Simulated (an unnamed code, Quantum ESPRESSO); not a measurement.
**InAs (001), zinc blende: biaxial strain and the free axis**

A thin film takes the in-plane lattice of its substrate and is free along the normal. How do the free axis and the stress follow the misfit? The strained cell has c along the film normal; unstrained it is a = 4.3050 Å, b = 4.3050 Å, c = 6.0882 Å, α = 90.00°, β = 90.00°, γ = 90.00°, with 4 atoms.

Calculated with the unnamed code, PBEsol, PAW files of the set soft_1, cutoff 600 eV, Fermi–Dirac smearing 0.02 eV, k-mesh 7×7×5, no spin polarisation, no spin-orbit coupling.

Relaxed positions at 0 %:

```
atom       x       y       z
  In  0.0000  0.0000  0.0000
  In  0.5000  0.5000  0.5000
  As  0.5000  0.0000  0.7500
  As  0.0000  0.5000  0.2500
```

```csv
ε∥ (%),a (Å),c (Å),ε⊥ (%),"σ (GPa, tension positive)"
−3,4.1758,6.2856,3.242,−2.47
−2,4.2189,6.2198,2.162,−1.61
0,4.3050,6.0837,−0.073,−0.05
1,4.3480,6.0136,−1.225,0.64
2,4.3911,5.9434,−2.377,1.31
3,4.4341,5.8722,−3.548,1.93
```

**Question.** Fit both responses and give the free strain and the stress at −1 %, a row left out above.

Least squares with y = y0 + y1 ε + y2 ε² (ε in %) gives ε⊥ = −0.076 + (−1.1329) ε + (−0.0084) ε² and σ = −0.06 + (0.732) ε + (−0.024) ε² GPa. The linear terms put the ratio of free to applied strain at −1.133 and the biaxial modulus at 73 GPa.

At −1 % the free strain comes out as 1.048 %. The run itself gives 1.068 %, so the estimate misses by 0.020 %, more than the largest misfit of the fitted rows (0.007 %).

The stress comes out as −0.81 GPa. The run itself gives −0.79 GPa, so the estimate misses by 0.02 GPa; the fitted rows themselves lie up to 0.01 GPa off the law.

For a cubic crystal strained in (001), ε⊥/ε∥ = −R with R = 2C12/C11, the modulus is C11 + C12 − 2C12²/C11 = C11(1 + R/2 − R²/2), so C11 = 79 GPa and C12 = 45 GPa.

The negative ε² term means that the crystal stiffens in compression and softens in tension.

The same fit over all rows at other levels or in other programs gives the strain ratio = −1.142 with LDA (Quantum ESPRESSO, GBRV), −1.120 with PBEsol (Quantum ESPRESSO, GBRV) and −1.133 with PBEsol (Quantum ESPRESSO, PseudoDojo).

Wall times in the study that this comes from, which may hold more runs than are used here (InAs), on shared hosts:

| program | run | level | atoms | k-mesh | cutoff | hardware | runs | wall time |
| --- | --- | --- | --- | --- | --- | --- | --- | --- |
| unnamed code | cell relaxation | PBEsol | 2 | 8×8×8 | 600 eV | 8 threads of Arm Neoverse V1 | 1 | 3.2 s |
| unnamed code | cell relaxation | PBEsol | 4 | 7×7×5 | 600 eV | 8 threads of Arm Neoverse V1 | 4 | 6.6 to 9.6 s each |
| unnamed code | cell relaxation and bands | PBEsol | 4 | 7×7×5 | 600 eV | 8 threads of Arm Neoverse V1 | 3 | 15 to 18 s each |

[Logs are printed without paths, hosts, clocks, repeated set-up lines and the standing remarks that a program may print on its own settings, such as how far it seeks lower states.]

[This study's Quantum ESPRESSO runs used version 7.5.]
